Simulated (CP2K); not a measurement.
Consider sulfolane at its PBE geometry (Å).

```xyz
15

O     2.1917    1.2240   -0.5012
S     1.1826    0.7967    0.4630
O     1.3114    1.1350    1.8769
C    -0.4819    1.2906   -0.1183
C    -1.0779    0.0324   -0.7546
C    -0.6025   -1.1646    0.0951
C     0.9078   -1.0019    0.2842
H    -1.0336    1.6065    0.7760
H    -0.3540    2.1370   -0.8008
H    -2.1734    0.0904   -0.7954
H    -0.7154   -0.0746   -1.7873
H    -0.8392   -2.1230   -0.3854
H    -1.1069   -1.1535    1.0723
H     1.3158   -1.4847    1.1782
H     1.4755   -1.3103   -0.6026
```

Method: CP2K XAS_TDP, all-electron GAPW, PBEh(45%), aug-cc-pVDZ, TDA, no relativity.

Where do the C K-edge lines lie, and how strong are they?

Leading lines: C4 284.34 eV and C5 284.34 eV. The leading line of an atom is its first one with 35 % of the strongest within 2.5 eV of its lowest line over the strength cut. 

The first six lines of each atom with a strength over 0.0015:

```csv
atom,energy (eV),states,"strength, one atom"
"C4 (bonded to C, S and 2 H), 2 alike",284.34,1,0.0520
,284.81,1,0.0074
,285.12,1,0.0175
,286.35,1,0.0015
,286.50,1,0.0037
,286.70,1,0.0033
"C5 (bonded to 2 C and 2 H), 2 alike",284.34,1,0.0096
,284.80,1,0.0194
,285.42,1,0.0101
,285.69,1,0.0022
,285.97,1,0.0174
,286.08,1,0.0056
```

Lines are vertical, at one geometry, with no vibrational structure. Without a correction of the core level, line positions, and the gaps between valence and Rydberg lines, follow the share of exact exchange. At this level such K lines come out 3 to 6 eV under measured ones. These values hold no scalar relativity, about 0.1 eV for C 1s. Rydberg lines, and the discretised continuum above threshold, depend on the basis and the box.

Cost of the run (CP2K, core-level spectrum, PBEh(45%), all-electron, C4H8O2S, 15 atoms, basis aug-cc-pVDZ): 74 s of wall time on 4 threads of Arm Neoverse V1, shared host.

[Banner, clock and machine lines of the logs are left out without a mark of their own.]

[Logs are printed without paths, hosts, clocks, repeated set-up lines and the standing remarks that a program may print on its own settings, such as how far it seeks lower states.]

[Hosts, paths, dates, database ids (printed as entryN), source tags and the programs' standing remarks are cut or masked in the printed files.]
